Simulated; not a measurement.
Computed results, one entry a study. Some values are withheld and marked by numbers in brackets.

**The perfect Rh wire along [100], 4 atoms a period**

The cell holds 4 atoms: 4 Rh. Cell: a = 8.715 Å, b = 8.715 Å, c = 3.788 Å, α = 90.0°, β = 90.0°, γ = 90.0°. Vacuum lies along a and b. The structure's axis is c.

```xyz
4
Lattice="8.7150 0.0000 0.0000 0.0000 8.7150 0.0000 0.0000 0.0000 3.7879" Properties=species:S:1:pos:R:3
Rh    3.4942    3.4942    0.0000
Rh    5.2208    5.2208    0.0000
Rh    3.4942    5.2208    1.8940
Rh    5.2208    3.4942    1.8940
```

```
method                                                      : DFT PBE, plane waves, PAW; relaxation of a wire's period; PAW set soft_1 (and 1 further level or step)
program                                                     : unnamed code
settings of one run                                         : cutoff 420 eV, 1×1×21 k-mesh, Fermi-Dirac occupations, smearing width 0.05 eV, PAW set soft 1
cost                                                        : 2 runs, 20 s in all on 4 threads of Arm Neoverse V1, shared host (the runs of this entry)
notes                                                       : Values taken over the cell’s volume include its vacuum.
cell length, PBE                                            : 3.788 Å
ballistic conductance by band crossings, a lower bound, PBE : [1]
```

**Question.** What are the withheld values?

[1] ballistic conductance by band crossings, a lower bound, PBE (Rh wire along [100], 4 atoms a period): 2 G₀. Under PBE the cell's length is 3.79 Å, and the bands cross the Fermi level 2 times between Γ and Z, which gives a perfect wire at least 2 G₀ (opposite crossings within one step of the path cancel in such a count).

[Logs are printed without paths, hosts, clocks, repeated set-up lines and the standing remarks that a program may print on its own settings, such as how far it seeks lower states.]

[Hosts, paths, dates, database ids (printed as entryN), source tags and the programs' standing remarks are cut or masked in the printed files.]
